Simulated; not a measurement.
# Ge3H2 (hydrogen-terminated (001) film, symmetric dihydride, 6 layers): converging the G0W0 gap

Aim: see how the G0W0 gap of Ge3H2 (hydrogen-terminated (001) film, symmetric dihydride, 6 layers) on PBEsol moves with empty bands and screening cutoff, and what each rung costs.

Method: G0W0 on PBEsol, plane waves, PAW; PAW set soft_1.

### 1. The structure

The cell holds 10 atoms: 6 Ge and 4 H. Its edges and angles: a = 4.001 Å, b = 4.001 Å, c = 40.900 Å, α = 90.0°, β = 90.0°, γ = 90.0°. It derives from Ge. Vacuum lies along c.

The structure was relaxed with PBEsol (ions only). The runs that relaxed it are not among those shown. The Coulomb interaction is cut off across the vacuum.

### 2. 390 empty bands, screening to 41 eV

G0W0 replaces the xc potential by the self-energy, built once from these orbitals. Only a window of levels is corrected, while the sums run over the empty bands that the input names. This step takes PAW set soft_1 files.

input.yaml

```yaml
crystal:
  lattice:
    - [4.000810168, 0.0, 0.0]
    - [0.0, 4.000810168, 0.0]
    - [0.0, 0.0, 40.9]
  atoms:
    - { symbol: Ge, position: [0.0, 0.0, 0.4145041063] }
    - { symbol: Ge, position: [0.5, 0.0, 0.4482977143] }
    - { symbol: Ge, position: [0.5, 0.5, 0.4827847424] }
    - { symbol: Ge, position: [0.0, 0.5, 0.5172152576] }
    - { symbol: Ge, position: [0.0, 0.0, 0.5517022857] }
    - { symbol: Ge, position: [0.5, 0.0, 0.5854958937] }
    - { symbol: H, position: [0.0, 0.6953362577, 0.3916264296] }
    - { symbol: H, position: [1.0, 0.3046637423, 0.3916264296] }
    - { symbol: H, position: [0.5, 0.6953362577, 0.6083735704] }
    - { symbol: H, position: [0.5, 0.3046637423, 0.6083735704] }
  periodic: [true, true, false]
kpoints:
  mp_grid: { grid: [4, 4, 1] }
hamiltonian:
  xc: pbesol
  pseudopotentials: { kind: paw, paw: { folder: soft_1 }, xc_functional: pbe }
scf:
  occupations: { method: fixed }
gw:
  n_empty_bands: 390
  ecut_chi: 41
  qp_bands: [v3, c3]
  qp_kpoints: band_edges
  screening: { model: contour_deformation }
```

On the command line:

```sh
dft run input.yaml --threads 3 --pin off --max-ram 92160MiB --backend cuda --events-out ev --progress --plain --runs-dir out --devices 1 --max-vram 13GiB
```

Numbers of over 12 decimals in the logs are rounded to 6 here.

What it wrote:

```text
GPUs: using 1 of 1 available (devices: 1).
Engine: dft, x86_64-unknown-linux-gnu
Pseudopotentials: kind: paw
Pseudopotential: Ge, paw, valence charge 14, recommended cutoff 420 eV (normal), soft_1/Ge.paw
Pseudopotential: H, paw, valence charge 1, recommended cutoff 420 eV (normal), soft_1/H.paw
Functional definition: PBEsol
  exchange = pbesol_x
  correlation = pbesol_c
device memory: the entry about to start is reckoned to put 4.9 GiB on a device that reports 51.3 GiB free (of which the cap on the GPU budget leaves the run 13.0 GiB)
GPU FFT provider: cuFFT
GPU libraries: cuBLAS 13.8.2, cuFFT 12.4.0, cuSOLVER 12.3.4
Crystal: 10 atoms, lattice volume = 654.665 Å³
Basis set: ecut = 420 eV, 12809 PW (Γ)
Bands: 54, of which v1, the nominal top of the filled ones, is band 44 counted from 1 (43 counted from 0)
Symmetry: 8 space group operations
Space group: Pmma (ITA 51), of the structure as read, at distance tolerance 8.7e-5 Å
k-points: 9 of 16
Non-local potential: Ge, projectors of the file, l = 0: 2, l = 1: 2, l = 2: 3, l = 3: 1
Non-local potential: H, projectors of the file, l = 0: 2, l = 1: 1
PAW form: soft (Blöchl's): semilocal exchange-correlation on the pseudo side does not see the compensation charge
PAW frozen core: Ge, regenerated for the run's functional, and the local potential with it (the file was generated under x = pbe(κ = 0.804, μ = 0.219515), c = pbe(β = 0.066725))
PAW one-centre angular grid: Ge, 590 points (default); XC on 64 Gauss nodes
PAW one-centre angular grid: H, 110 points (default); XC on 64 Gauss nodes
Initial density: superposition of atomic densities (neutral atoms: chi_scale 0, normalization atom)
Initial wavefunctions: pseudopotential atomic-orbital guess
GPU buffer pool allocated for 209952 grid points (all kernels)
GPU transforms: local potential and band sums: pruned to the plane-wave sphere, on 27×27×288
Functional: x = pbesol(κ = 0.804, μ = 0.123457), c = pbesol(β = 0.046)
SCF iter   1: F=—  HF=-25583.161199 eV  |F-HF|=—  |Δ(HF+E_count)|=         —  Δρ=2.65e-2  dr2=3.91e0  ethr=3.10e-3  ⟨swp⟩=5.8  Hψ=1727  notcnv=0  defer=68
preconditioner: auto → Resta (q_TF=auto, 1.953 Å⁻¹)  ε∞=1.4  [insulator: Δε(μ)=1.288 eV  Ē_g=22.053 eV  n_scr=84 (ndim 8)  ℏωp=13.6 eV  f_vac=0.717  ε∞_Penn≈1.4  vacuum switching on, ρ_ref=3.5e-2 e/Å³]
SCF iter   2: F=—  HF=-25582.264595 eV  |F-HF|=—  |Δ(HF+E_count)|=   8.97e-1  Δρ=1.13e-2  dr2=8.59e-1  ethr=3.10e-3  ⟨swp⟩=2.7  Hψ=697  notcnv=0  defer=70
SCF iter   3: F=—  HF=-25582.388390 eV  |F-HF|=—  |Δ(HF+E_count)|=   1.24e-1  Δρ=5.29e-3  dr2=1.90e0  ethr=9.76e-4  ⟨swp⟩=4.2  Hψ=856  notcnv=0  defer=70
SCF iter   4: F=—  HF=-25582.071354 eV  |F-HF|=—  |Δ(HF+E_count)|=   3.17e-1  Δρ=1.35e-3  dr2=9.93e-3  ethr=9.76e-4  ⟨swp⟩=4.0  Hψ=699  notcnv=0  defer=72
SCF iter   5: F=—  HF=-25582.070212 eV  |F-HF|=—  |Δ(HF+E_count)|=   1.14e-3  Δρ=4.85e-4  dr2=7.47e-4  ethr=1.13e-5  ⟨swp⟩=3.3  Hψ=729  notcnv=0  defer=72
SCF iter   6: F=—  HF=-25582.070501 eV  |F-HF|=—  |Δ(HF+E_count)|=   2.89e-4  Δρ=8.79e-5  dr2=3.70e-5  ethr=8.49e-7  ⟨swp⟩=3.4  Hψ=977  notcnv=0  defer=72
SCF iter   7: F=—  HF=-25582.070504 eV  |F-HF|=—  |Δ(HF+E_count)|=   3.06e-6  Δρ=2.34e-5  dr2=2.69e-6  ethr=4.21e-8  ⟨swp⟩=2.4  Hψ=878  notcnv=0  defer=72
SCF iter   8: F=—  HF=-25582.070505 eV  |F-HF|=—  |Δ(HF+E_count)|=   9.15e-7  Δρ=7.26e-6  dr2=2.62e-7  ethr=3.05e-9  ⟨swp⟩=2.9  Hψ=920  notcnv=0  defer=72
SCF iter   9: F=-25582.070505 eV  HF=-25582.070505 eV  |F-HF|=7.64e-10  |Δ(HF+E_count)|=   2.89e-7  Δρ=1.51e-6  dr2=1.10e-8  ethr=1.14e-10  ⟨swp⟩=17.2  Hψ=2554  notcnv=0
SCF 1 converged in 9 iterations: F = -25582.070505 eV  dr2 = 1.10e-8
  greatest PAW one-centre occupation: 0.998 electrons in one spin orbital (limit 2), on the Ge atom at site 5 (counted from 0), in its partial waves of l = 2
device memory: the entry about to start is reckoned to put 5.8 GiB (of the 6.0 GiB reckoned in all, the device holds 0.1 GiB already) on a device that reports 52.6 GiB free (of which the cap on the GPU budget leaves the run 12.9 GiB)
NSCF: frozen V_eff on 9 k-points
the band table was solved once the SCF had ended and its energy, with any forces and stress, was formed, with the checks that follow a solve (2413 applications of the Hamiltonian). They found nothing against the state; the energy, forces and stress were not computed again (output.eigenvalues in the input reference)
device memory: the entry about to start is reckoned to put 6.9 GiB on a device that reports 55.8 GiB free (of which the cap on the GPU budget leaves the run 13.0 GiB)
NSCF: frozen V_eff on 9 k-points
G₀W₀ screening: q 1/9
[... further progress lines ...]
SCF converged after 9 iterations
Free energy (F): -25582.070505 eV
Harris-Foulkes:  -25582.070505 eV  (|F-HF|=7.64e-10)
Internal energy: -25582.070505 eV  (E = F + TS)
E sigma→0 (E₀):  -25582.070505 eV
Fermi energy:    -4.710444 eV
--- Per-component energies (eV) ---
  E_band       = -1994.422468
  E_kinetic    = 610.952317
  E_local      = -332820.778751  (includes V_loc(G=0)·N_el)
  E_nonlocal   = 1323.520319
  E_hartree    = 165544.457485
  E_xc         = -460.178264
  E_vxc        = -434.823064  (∫ρ·V_xc dr)
  E_paw        = -11841.783172  (= ΣΔE_a)
  E_vpaw       = -1762.219222  (= ΣTr[D̂ρ^β])
  E_aug_tail   = -0.003598  (compensation charges beyond the density's cutoff)
  E_ewald      = 152056.235533
  E_core_change = 5.507627  (= ΣΔE_core)
  E_smearing   = -0.000000  (= −TS)
  E_closure    = 0.000000  (closes the sum)
  Σ components = -25582.070505   (vs F -25582.070505, Δ=0.00e0)
--- Band table (eV; the first three rows and the last of 9) ---
  k-point 0: bands = [... 40 lower, -5.9518, -5.8470, -4.7241, -4.7104, -3.4887, -3.2261, -3.0224, -2.3123, ... 6 higher]
  k-point 1: bands = [... 40 lower, -6.3820, -5.7157, -5.3483, -4.8411, -3.0594, -2.8189, -2.5339, -1.1591 (-1.1591°), ... 6 higher]
  k-point 2: bands = [... 40 lower, -5.8525, -5.5500, -5.4976, -5.4405, -3.4109, -2.7758, -2.1510, -0.9707, ... 6 higher]
  k-point 8: bands = [... 40 lower, -7.5942, -7.5942, -7.2345, -7.2345, -2.7729, -2.7729, -2.1497, -2.1497, ... 6 higher]
  ° read free of the cell's end (the report's vacuum.weakly_bound_levels)
--- G₀W₀: contour deformation, 6 samples at zero and on the imaginary axis and 2 off it, 16 q-points, 390 empty bands' worth ---
  eigenvalues of the whole cell's RPA ε∞ on this k-mesh (on a slab, of 1 + 4πα/V) = 1.2164, 6.7274, 6.8074; static W/v taken at q = 0 is 0.335791
  gw.qp_kpoints: band_edges: 6 of 9 stored k-points solved, in 1 pass; an edge of the gap read off the rows below is read off those points alone
    valence top: of the k-points left out ik 4 came nearest to being solved in a further pass, in band 44 (counted from 1, as in the quasiparticle table): it holds the edge there only if its correction is more favourable than any solved in that band by at least 1.075 eV; those differ by 0.237 eV
    conduction bottom: of the k-points left out ik 5 came nearest to being solved in a further pass, in band 45 (counted from 1, as in the quasiparticle table): it holds the edge there only if its correction is more favourable than any solved in that band by at least 0.622 eV; those differ by 0.342 eV
    ik  band        ε_KS         Σx   Σc(E_QP)       V_xc       Z   E_QP_lin       E_QP  E_QP is
     0    42     -5.8470   -15.2115     1.4212   -13.8472  0.7325    -5.7902    -5.7901  root
     0    43     -4.7241   -15.2354     1.3197   -13.9191  0.7391    -4.7207    -4.7207  root
     0    44     -4.7104   -15.7444     1.5612   -14.0990  0.7388    -4.7949    -4.7947  root
     0    45     -3.4887    -9.3489    -3.2686   -13.3141  0.7469    -2.7704    -2.7920  root
     0    46     -3.2261    -7.4594    -3.4618   -11.3398  0.7453    -2.8007    -2.8075  root
     0    47     -3.0224    -8.8258    -3.4298   -12.8886  0.7450    -2.3717    -2.3893  root
     1    42     -5.7157   -15.3012     1.7328   -13.4497  0.7233    -5.8351    -5.8344  root
     1    43     -5.3483   -15.2930     1.5598   -13.6419  0.7357    -5.4398    -5.4396  root
     1    44     -4.8411   -15.4250     1.4121   -14.0070  0.7377    -4.8470    -4.8470  root
     1    45     -3.0594    -8.5790    -3.3310   -12.5324  0.7448    -2.4199    -2.4371  root
     1    46     -2.8189    -7.9125    -3.5107   -11.9145  0.7423    -2.3175    -2.3277  root
     1    47     -2.5339    -9.7149    -3.3991   -13.8539  0.7395    -1.7665    -1.7941  root
     2    42     -5.5500   -15.3767     1.6732   -13.6564  0.7324    -5.5972    -5.5971  root
     2    43     -5.4976   -15.4625     1.6847   -13.6800  0.7280    -5.5957    -5.5954  root
     2    44     -5.4405   -15.5168     1.6781   -13.7529  0.7294    -5.5266    -5.5264  root
     2    45     -3.4109    -9.1288    -3.2436   -12.9958  0.7453    -2.7713    -2.7875  root
     2    46     -2.7758    -9.5338    -3.3226   -13.5523  0.7417    -2.0568    -2.0799  root
     2    47     -2.1510    -8.5325    -3.6929   -12.9100  0.7329    -1.4448    -1.4665  root
     3    42     -5.8583   -15.9626     2.1363   -13.5621  0.7212    -6.1256    -6.1225  root
     3    43     -5.7069   -14.5545     1.3816   -13.1439  0.7328    -5.7360    -5.7360  root
     3    44     -4.9008   -15.7021     1.5803   -14.0546  0.7371    -4.9681    -4.9679  root
     3    45     -2.9323    -8.3137    -3.4813   -12.3620  0.7442    -2.3516    -2.3653  root
     3    46     -2.9216    -9.4304    -3.4256   -13.5710  0.7423    -2.1824    -2.2066  root
     3    47     -2.0432    -7.3612    -3.5453   -11.4360  0.7433    -1.5030    -1.5137  root
[...]
6    46     -3.2132    -9.0824    -3.3431   -13.0866  0.7458    -2.5327    -2.5521  root
     6    47     -1.2384    -7.7364    -3.8347   -12.2278  0.7323    -0.5610    -0.5817  root
     8    42     -7.5942   -14.6153     2.2233   -12.2267  0.7057    -7.7604    -7.7595  root
     8    43     -7.2345   -15.1815     2.3048   -12.6339  0.7079    -7.4799    -7.4773  root
     8    44     -7.2345   -15.1815     2.3048   -12.6339  0.7079    -7.4799    -7.4773  root
     8    45     -2.7729    -6.8273    -3.4582   -10.6402  0.7471    -2.4135    -2.4182  root
     8    46     -2.7729    -6.8273    -3.4582   -10.6402  0.7471    -2.4135    -2.4182  root
     8    47     -2.1497    -7.3705    -3.5449   -11.3417  0.7446    -1.7159    -1.7234  root
```

Elapsed: 26 s, on 1 × NVIDIA H100 80GB HBM3 (shared by 6 runs) with 3 threads of AMD EPYC 7R13 (Zen 3), shared host; peak memory 2.4 GiB; 38 s of CPU time.

The column dr2 measures how far the density is from self-consistency, as an energy; F and HF (Harris–Foulkes) agree once it is small.

This step gave:

```
bands summed                                 : 434
plane waves in the screening matrix          : 367
q-points in the mesh                         : 16
G0W0 gap on the mesh                         : 1.913 eV
k of the valence top                         : 0, 0, 0
k of the conduction bottom                   : 0, 0, 0
starting gap on the mesh                     : 1.222 eV
Z at the valence top                         : 0.7391
Z at the conduction bottom                   : 0.7453
least direct G0W0 gap on the computed points : 1.913 eV
```

The gap on the mesh goes from 1.22 eV to 1.91 eV, a correction of +0.69 eV, though a band edge has moved to another state.

### 3. 965 empty bands, screening to 75 eV

Another rung: the empty bands reach about as high as the screening cutoff, so the two stay in balance.

input.yaml, as its differences from that of step 2:

```diff
@@ -24,5 +24,6 @@
   occupations: { method: fixed }
+  convergence: { dr2_threshold: 1.0e-10 }
 gw:
-  n_empty_bands: 390
-  ecut_chi: 41
+  n_empty_bands: 965
+  ecut_chi: 75.0
   qp_bands: [v3, c3]
```

What it wrote:

```text
GPUs: using 1 of 1 available (devices: 1).
[...]
GPU FFT provider: cuFFT
GPU libraries: cuBLAS 13.8.2, cuFFT 12.4.0, cuSOLVER 12.3.4
Crystal: 10 atoms, lattice volume = 654.665 Å³
Basis set: ecut = 420 eV, 12809 PW (Γ)
Bands: 54, of which v1, the nominal top of the filled ones, is band 44 counted from 1 (43 counted from 0)
Symmetry: 8 space group operations
[...]
k-points: 9 of 16
[...]
GPU buffer pool allocated for 209952 grid points (all kernels)
[...]
SCF iter   1: F=—  HF=-25583.161199 eV  |F-HF|=—  |Δ(HF+E_count)|=         —  Δρ=2.65e-2  dr2=3.91e0  ethr=3.10e-3  ⟨swp⟩=5.8  Hψ=1727  notcnv=0  defer=68
[...]
SCF iter  11: F=-25582.070505 eV  HF=-25582.070505 eV  |F-HF|=5.82e-11  |Δ(HF+E_count)|=  2.26e-10  Δρ=1.06e-7  dr2=5.57e-11  ethr=1.00e-12  ⟨swp⟩=18.1  Hψ=2627  notcnv=0
SCF 1 converged in 11 iterations: F = -25582.070505 eV  dr2 = 5.57e-11
[...]
NSCF: frozen V_eff on 9 k-points
[...]
G₀W₀ screening: q 1/9
[... further progress lines ...]
SCF converged after 11 iterations
Free energy (F): -25582.070505 eV
[...]
Internal energy: -25582.070505 eV  (E = F + TS)
E sigma→0 (E₀):  -25582.070505 eV
Fermi energy:    -4.710460 eV
[...]
--- Band table (eV; the first three rows and the last of 9) ---
  k-point 0: bands = [... 40 lower, -5.9518, -5.8471, -4.7241, -4.7105, -3.4887, -3.2261, -3.0224, -2.3123, ... 6 higher]
  k-point 1: bands = [... 40 lower, -6.3820, -5.7158, -5.3483, -4.8411, -3.0594, -2.8189, -2.5339, -1.1591 (-1.1591°), ... 6 higher]
  k-point 2: bands = [... 40 lower, -5.8526, -5.5501, -5.4976, -5.4405, -3.4109, -2.7758, -2.1511, -0.9707, ... 6 higher]
  k-point 8: bands = [... 40 lower, -7.5942, -7.5942, -7.2345, -7.2345, -2.7729, -2.7729, -2.1497, -2.1497, ... 6 higher]
  ° read free of the cell's end (the report's vacuum.weakly_bound_levels)
[...]
bands read: the sum over 1009 bands ends inside a degenerate multiplet in 3 slots, whose members it reads at an even weight; the widest, k=6: bands 1009 to 1010 (counted from 1) at 1/2 each
[...]
0    42     -5.8471   -15.2115     1.1107   -13.8472  0.7285    -6.1030    -6.1006  root
     0    43     -4.7241   -15.2354     0.9895   -13.9191  0.7354    -5.0546    -5.0509  root
     0    44     -4.7105   -15.7444     1.2349   -14.0990  0.7340    -5.1271    -5.1209  root
     0    45     -3.4887    -9.3489    -3.5086   -13.3142  0.7451    -3.0241    -3.0321  root
     0    46     -3.2261    -7.4594    -3.6283   -11.3398  0.7445    -2.9717    -2.9740  root
     0    47     -3.0224    -8.8257    -3.6552   -12.8886  0.7431    -2.6085    -2.6148  root
     1    42     -5.7158   -15.3012     1.4238   -13.4497  0.7205    -6.1475    -6.1434  root
     1    43     -5.3483   -15.2930     1.2512   -13.6419  0.7313    -5.7542    -5.7482  root
[...]
8    44     -7.2345   -15.1816     2.0437   -12.6339  0.7052    -7.7510    -7.7385  root
     8    45     -2.7729    -6.8273    -3.6023   -10.6402  0.7464    -2.5608    -2.5623  root
     8    46     -2.7729    -6.8273    -3.6023   -10.6402  0.7464    -2.5608    -2.5623  root
     8    47     -2.1497    -7.3705    -3.7174   -11.3417  0.7434    -1.8936    -1.8959  root
```

Run time: 55 s. Hardware: 1 × NVIDIA H100 80GB HBM3 (shared by 6 runs) with 3 threads; peak memory 4.9 GiB.

This step gave:

| Property | Result |
| --- | --- |
| bands summed | 1009 |
| plane waves in the screening matrix | 925 |
| q-points in the mesh | 16 |
| G0W0 gap on the mesh | 2.019 eV |
| k of the valence top | 0, 0, 0 |
| k of the conduction bottom | 0, 0, 0 |
| starting gap on the mesh | 1.222 eV |
| Z at the valence top | 0.7354 |
| Z at the conduction bottom | 0.7451 |
| least direct G0W0 gap on the computed points | 2.019 eV |

Against the run with 4×4×1 mesh, 390 empty bands, screening to 41 eV, PAW set soft_1 files, the gap moves by +0.11 eV.

### 4. The runs together

Times are wall times on 1 × NVIDIA H100 80GB HBM3 (shared by 6 runs) with 3 threads of AMD EPYC 7R13 (Zen 3), shared host, good to a factor of about two.

```
 mesh           files            frequency  bands summed  cutoff (eV)  start (eV)  G0W0 (eV)  time  host memory (GiB)
4×4×1  PAW set soft_1  contour deformation           434           41       1.222      1.913  26 s                2.4
4×4×1  PAW set soft_1  contour deformation          1009           75       1.222      2.019  55 s                4.9
```

How the two edges are built up, in eV (the quasiparticle level is the starting level plus Σx plus Σc less Vxc):

```
       run               edge  start      Σx     Σc     Vxc     Z     QP
 434 bands        valence top  -4.72  -15.24   1.32  -13.92  0.74  -4.72
 434 bands  conduction bottom  -3.23   -7.46  -3.46  -11.34  0.75  -2.81
1009 bands        valence top  -4.72  -15.24   0.99  -13.92  0.74  -5.05
1009 bands  conduction bottom  -3.49   -9.35  -3.51  -13.31  0.75  -3.03
```

 Where G0W0 reorders the edges (434 bands), the two states listed lie further apart at the start than the starting gap.

### 5. Results

```yaml
434_bands_41_ev: 1.913 eV
1009_bands_75_ev: 2.019 eV
mesh_and_start: 4×4×1, PBEsol
```

From 434 to 1009 bands the gap moves by +0.11 eV while the time grows 2.1-fold. The states at the edges change along the series or lie close to crossing, so no limit is drawn from it. In a film the band edges may be surface states, so its gap need not approach the bulk's. At these cutoffs the gaps of films stand short of the band limit, often by tenths of an eV, while the trend with thickness is less touched. The mesh in the plane is coarse for a sheet; gap and any exciton binding can still move on denser ones. The many-body steps are scalar-relativistic: spin-orbit coupling is not in them.

[Paths, hosts, dates, memory and timing lines, banners, echoed tables and standing remarks are left out of the program output.]

[Logs are printed without paths, hosts, clocks, repeated set-up lines and the standing remarks that a program may print on its own settings, such as how far it seeks lower states.]

[Runs of the session that timed out or met a known fault of the program may be left out.]

[Cells called generated may have been cut or substituted from an entry of the Crystallography Open Database or the Materials Project.]

[Hosts, paths, dates, database ids (printed as entryN), source tags and the programs' standing remarks are cut or masked in the printed files.]
